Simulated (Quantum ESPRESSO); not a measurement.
## Band extrema and thermoelectric coefficients of CdTe

Aim: where do the bands of CdTe have their extrema, how heavy are electrons and holes, and what Seebeck coefficient follows?

Program: Quantum ESPRESSO 7.5. Level of theory: DFT PBEsol, scalar-relativistic, plane waves, GBRV ultrasoft pseudopotentials. Results are calculated unless marked as measured.

Most raw output is cut from this account.

### Step 1. The starting structure

The structure is cubic, space group F-43m (No. 216). Conventional cell: a = 6.482 Å, b = 6.482 Å, c = 6.482 Å, α = 90.00°, β = 90.00°, γ = 90.00°. Nearest to Cd lie 4 Te at 2.81 Å. Nearest to Te lie 4 Cd at 2.81 Å. Farther neighbours and most contacts between anions are not listed.

As a file:

```cif
data_structure
_symmetry_space_group_name_H-M 'F-43m'
_symmetry_Int_Tables_number 216
_cell_length_a 6.4820
_cell_length_b 6.4820
_cell_length_c 6.4820
_cell_angle_alpha 90.000
_cell_angle_beta 90.000
_cell_angle_gamma 90.000
_cell_volume 272.35
loop_
_atom_site_label
_atom_site_type_symbol
_atom_site_symmetry_multiplicity
_atom_site_Wyckoff_symbol
_atom_site_fract_x
_atom_site_fract_y
_atom_site_fract_z
_atom_site_occupancy
Cd1 Cd 4 a 0.00000 0.00000 0.00000 1
Te1 Te 4 d 0.25000 0.25000 0.75000 1
```

### Step 2. A first look on a coarse mesh

A coarse mesh with broad smearing shows cheaply whether there is a gap and how far the cell is from rest. The later settings follow from it.

The input, probe.in:

```
&control
   calculation = 'scf'
   prefix = 'x'
   outdir = './tmp'
   pseudo_dir = './pseudo'
   tprnfor = .true.
   tstress = .true.
   verbosity = 'high'
/
&system
   ibrav = 0
   nat = 2
   ntyp = 2
   ecutwfc = 40.0
   ecutrho = 240.0
   occupations = 'smearing'
   smearing = 'gaussian'
   degauss = 0.01
/
&electrons
   conv_thr = 1.0d-07
   mixing_beta = 0.7
   electron_maxstep = 100
/
ATOMIC_SPECIES
 Cd    112.4140  Cd.upf
 Te    127.6000  Te.upf
CELL_PARAMETERS angstrom
     0.000000000    3.241000000    3.241000000
     3.241000000    0.000000000    3.241000000
     3.241000000    3.241000000    0.000000000
ATOMIC_POSITIONS crystal
 Cd     0.000000000   0.000000000   0.000000000
 Te     0.250000000   0.250000000   0.250000000
K_POINTS automatic
 6 6 6 0 0 0
```

Started as:

```
$ OMP_NUM_THREADS=1 mpirun -n 4 pw.x -nk 4 -in probe.in > probe.out
```

It took 3.5 s on 4 MPI ranks of Arm Neoverse V2, shared host; peak memory 0.08 GiB; 13 s of CPU time.

This step gave:

| Quantity | Value |
| --- | --- |
| free energy | -1918.0561 eV |
| energy per atom | -959.0281 eV |
| volume per atom | 34.04 Å³ |
| pressure | 0.131 GPa |
| gap on the ground-state mesh | 0.6478 eV |

The cell starts near rest (0.1 GPa), and the mesh shows a gap of 0.65 eV.

### Step 3. Relaxation

Band edges move by tens of meV for each per cent of volume, so cell and ions are relaxed before anything is read from the bands.

The input, relax.in:

```
&control
   calculation = 'vc-relax'
   prefix = 'x'
   outdir = './tmp'
   pseudo_dir = './pseudo'
   tprnfor = .true.
   tstress = .true.
   forc_conv_thr = 2.0d-05
   etot_conv_thr = 1.0d-07
   nstep = 40
/
&system
   ibrav = 0
   nat = 2
   ntyp = 2
   ecutwfc = 40.0
   ecutrho = 240.0
   occupations = 'fixed'
   nbnd = 11
/
&electrons
   conv_thr = 1.0d-11
   mixing_beta = 0.7
   electron_maxstep = 100
/
&ions
/
&cell
   press_conv_thr = 0.1
/
ATOMIC_SPECIES
 Cd    112.4140  Cd.upf
 Te    127.6000  Te.upf
CELL_PARAMETERS angstrom
     0.000000000    3.241000000    3.241000000
     3.241000000    0.000000000    3.241000000
     3.241000000    3.241000000    0.000000000
ATOMIC_POSITIONS crystal
 Cd     0.000000000   0.000000000   0.000000000
 Te     0.250000000   0.250000000   0.250000000
K_POINTS automatic
 6 6 6 0 0 0
```

Started as:

```
$ OMP_NUM_THREADS=1 mpirun -n 4 pw.x -nk 4 -in relax.in > relax.out
```

The job ended after 16 s (4 MPI ranks; peak memory 0.09 GiB; 62 s of CPU time).

Relaxation path:

```
step  energy less that of the first step (eV)  largest force (eV/Å)  volume (Å³)
   1                                   0.0000                0.0000        68.09
   2                                  -0.0001                0.0000        68.18
   3                                  -0.0003                0.0000        68.29
   4                                  -0.0004                0.0000        68.45
   5                                  -0.0004                0.0000        68.51
   6                                  -0.0004                0.0000        68.51
   7                                  -0.0008                0.0000        68.51
```

```
conventional cell, symmetrised  before  after  change
                         a (Å)   6.482  6.495  +0.2 %
                         b (Å)   6.482  6.495  +0.2 %
                         c (Å)   6.482  6.495  +0.2 %
              volume (Å³/atom)   34.04  34.26  +0.6 %
```

Final coordinates:

```cif
data_structure
_symmetry_space_group_name_H-M 'P 1'
_symmetry_Int_Tables_number 1
_cell_length_a 4.5929
_cell_length_b 4.5929
_cell_length_c 4.5929
_cell_angle_alpha 60.000
_cell_angle_beta 60.000
_cell_angle_gamma 60.000
_cell_volume 68.51
loop_
_atom_site_label
_atom_site_type_symbol
_atom_site_fract_x
_atom_site_fract_y
_atom_site_fract_z
_atom_site_occupancy
Cd1 Cd 0.00000 0.00000 0.00000 1
Te2 Te 0.25000 0.25000 0.25000 1
```

This step gave:

```
free energy                  : -1918.0569 eV
energy per atom              : -959.0285 eV
volume per atom              : 34.26 Å³
pressure                     : 0.01200 GPa
gap on the ground-state mesh : 0.6298 eV
```

The cell grew by 0.6 % in volume.

### Step 4. Ground state

The self-consistent density of the unstrained cell, on which its band runs build.

The input, scf.in:

```
&control
   calculation = 'scf'
   prefix = 'x'
   outdir = './tmp'
   pseudo_dir = './pseudo'
   tprnfor = .true.
   tstress = .true.
/
&system
   ibrav = 0
   nat = 2
   ntyp = 2
   ecutwfc = 40.0
   ecutrho = 240.0
   occupations = 'fixed'
   nbnd = 11
/
&electrons
   conv_thr = 1.0d-12
   mixing_beta = 0.7
   electron_maxstep = 100
/
ATOMIC_SPECIES
 Cd    112.4140  Cd.upf
 Te    127.6000  Te.upf
CELL_PARAMETERS angstrom
     0.000000000    3.247700424    3.247700424
     3.247700424    0.000000000    3.247700424
     3.247700424    3.247700424    0.000000000
ATOMIC_POSITIONS crystal
 Cd     0.000000000   0.000000000   0.000000000
 Te     0.250000000   0.250000000   0.250000000
K_POINTS automatic
 6 6 6 0 0 0
```

Started as:

```
$ OMP_NUM_THREADS=1 mpirun -n 4 pw.x -nk 4 -in scf.in > scf.out
```

Elapsed: 4.5 s, on 4 MPI ranks; peak memory 0.08 GiB; 17 s of CPU time.

At this level the gap is 0.63 eV on the k-mesh of the self-consistent run, which can miss the band edges.

### Step 5. Bands over the whole zone

A mesh of 18×18×18 points at fixed density shows where the extrema lie and feeds the interpolation.

The input, nscf.in:

```
&control
  verbosity = 'high'
   calculation = 'nscf'
   prefix = 'x'
   outdir = './tmp'
   pseudo_dir = './pseudo'
/
&system
  nbnd = 17
   ibrav = 0
   nat = 2
   ntyp = 2
   ecutwfc = 40.0
   ecutrho = 240.0
   occupations = 'fixed'
/
&electrons
  diago_full_acc = .true.
  diago_thr_init = 1.0d-9
   conv_thr = 1.0d-12
   mixing_beta = 0.7
   electron_maxstep = 100
/
ATOMIC_SPECIES
 Cd    112.4140  Cd.upf
 Te    127.6000  Te.upf
CELL_PARAMETERS angstrom
     0.000000000    3.247700424    3.247700424
     3.247700424    0.000000000    3.247700424
     3.247700424    3.247700424    0.000000000
ATOMIC_POSITIONS crystal
 Cd     0.000000000   0.000000000   0.000000000
 Te     0.250000000   0.250000000   0.250000000
K_POINTS automatic
 18 18 18 0 0 0
```

Started as:

```
$ OMP_NUM_THREADS=1 mpirun -n 4 pw.x -nk 4 -in nscf.in > nscf.out
```

Elapsed: 29 s, on 4 MPI ranks; peak memory 0.08 GiB; 2 min of CPU time.

Numbers from this step:

| Item | Value |
| --- | --- |
| gap on the band mesh | 0.6297 eV |

### Step 6. Bands along a path

Eigenvalues along a path through the zone show the dispersion between the points of the mesh.

A path through the symmetry points, for the eye.

bands.in, as its differences from nscf.in of step 5:

```diff
@@ -2,3 +2,3 @@
   verbosity = 'high'
-   calculation = 'nscf'
+   calculation = 'bands'
    prefix = 'x'
@@ -33,3 +33,12 @@
  Te     0.250000000   0.250000000   0.250000000
-K_POINTS automatic
- 18 18 18 0 0 0
+K_POINTS crystal
+ 50
+   0.000000000  0.000000000  0.000000000 1
+  -0.062500000 -0.062500000  0.000000000 1
+  -0.125000000 -0.125000000  0.000000000 1
+  -0.187500000 -0.187500000  0.000000000 1
+  -0.250000000 -0.250000000  0.000000000 1
+  -0.312500000 -0.312500000  0.000000000 1
+  -0.375000000 -0.375000000  0.000000000 1
+  -0.437500000 -0.437500000  0.000000000 1
+      [... 42 more points cut here ...]
```

Started as:

```
$ OMP_NUM_THREADS=1 mpirun -n 4 pw.x -nk 4 -in bands.in > bands.out
```

Wall time 8.7 s (4 MPI ranks); peak memory 0.08 GiB; 34 s of CPU time.

Electronic bands along the path, in eV, zero at the Fermi or highest occupied level of the dense run; v1 is the highest filled band, c1 the lowest empty one:

```
    point     v3     v2     v1    c1    c2    c3    c4
        Γ   0.00   0.00   0.00  0.63  4.50  4.50  4.50
  halfway  -2.70  -1.09  -1.09  2.86  3.20  6.40  6.40
        X  -4.33  -1.87  -1.87  2.48  2.56  8.67  9.12
  halfway  -4.30  -2.17  -1.79  2.59  3.14  7.97  8.44
        U  -4.24  -2.57  -1.55  2.79  4.41  7.24  7.41
jump to K  -4.24  -2.57  -1.55  2.79  4.41  7.24  7.41
  halfway  -3.04  -1.51  -0.45  2.73  4.76  5.24  5.34
        Γ   0.00   0.00   0.00  0.63  4.50  4.50  4.50
  halfway  -2.76  -0.43  -0.43  1.87  5.07  5.07  5.24
        L  -4.45  -0.78  -0.78  1.70  5.10  5.10  6.98
  halfway  -4.26  -2.09  -1.28  3.14  4.49  5.88  7.09
        W  -4.21  -2.33  -2.22  4.17  4.57  5.50  6.19
  halfway  -4.28  -2.11  -2.06  3.19  3.21  7.40  7.43
        X  -4.33  -1.87  -1.87  2.48  2.56  8.67  9.12
```

On this path the gap is direct, 0.63 eV, with the valence top at Γ and the conduction bottom at Γ.

### Step 7. Effective masses

Central differences along 13 directions give the curvature at each extremum. Two step lengths are used, which the caption names.

Edit bands.in of step 6 so:

```diff
@@ -34,11 +34,11 @@
 K_POINTS crystal
- 50
+ 106
    0.000000000  0.000000000  0.000000000 1
-  -0.062500000 -0.062500000  0.000000000 1
-  -0.125000000 -0.125000000  0.000000000 1
-  -0.187500000 -0.187500000  0.000000000 1
-  -0.250000000 -0.250000000  0.000000000 1
-  -0.312500000 -0.312500000  0.000000000 1
-  -0.375000000 -0.375000000  0.000000000 1
-  -0.437500000 -0.437500000  0.000000000 1
-      [... 42 more points cut here ...]
+   0.000000000  0.004135101  0.004135101 1
+   0.004135101  0.000000000  0.004135101 1
+   0.004135101  0.004135101  0.000000000 1
+   0.002923958  0.002923958  0.005847915 1
+  -0.002923958  0.002923958  0.000000000 1
+   0.002923958  0.005847915  0.002923958 1
+  -0.002923958  0.000000000  0.002923958 1
+      [... 98 more points cut here ...]
```

The job ended after 16 s (4 MPI ranks; peak memory 0.08 GiB).

This step gave:

```yaml
gap: 0.6297 eV
least_direct_gap_at_the_extrema: 0.6297 eV
```

Principal masses from central differences at 0.008 and 0.03 1/Å; none where several bands meet, where no mass tensor could be fitted or where the gap at the point is too small for a parabola; 0.04 and 0.08 1/Å away from Γ, extrapolated to zero step, since the plane-wave count jumps with k. Band extrema:

```
      band  point  k1  k2  k3  valleys in the zone  degeneracy  E - E_VBM (eV)  direct gap there (eV)  m1 (m_e)  m2 (m_e)  m3 (m_e)  DOS mass of one valley (m_e)  conductivity mass (m_e)  non-parabolicity (1/eV)
conduction      Γ   0   0   0                    1           1          0.6297                 0.6297    0.0531    0.0531    0.0531                        0.0531                   0.0531                      1.6
   valence      Γ   0   0   0                    1           3               0                 0.6297         -         -         -                             -                        -                        -
```

Cartesian directions of the cell. Directional masses, by row:

```
      band  point  branch from the edge  offset from the edge (eV)  m along 100 (m_e)  m along 010 (m_e)  m along 001 (m_e)  m along 110 (m_e)  m along 101 (m_e)  m along 011 (m_e)  m along 111 (m_e)
conduction      Γ                     1                          0             0.0531             0.0531             0.0531             0.0531             0.0531             0.0531             0.0531
   valence      Γ                     1                          0              0.504              0.504              0.504               2.57               2.57               2.57               1.09
   valence      Γ                     2                          0              0.504              0.504              0.504              0.504              0.504              0.504               1.09
   valence      Γ                     3                          0             0.0539             0.0539             0.0539             0.0496             0.0496             0.0496             0.0484
```

The band alignment (eV, zero at the valence-band maximum):

```
              energy (eV)
conduction Γ         0.63
   valence Γ         0.00
   valence Γ         0.00
   valence Γ         0.00
```

The refined gap is 0.630 eV, within a few meV of the value on the ground-state mesh. The valence top is threefold here, which spin–orbit coupling would split.

(Part 1 of 2 ends here.)

[Launcher and loader lines and one remark on files are left out of these logs.]

[Logs are printed without paths, hosts, clocks, repeated set-up lines and the standing remarks that a program may print on its own settings, such as how far it seeks lower states.]

[Hosts, paths, dates, database ids (printed as entryN), source tags and the programs' standing remarks are cut or masked in the printed files.]
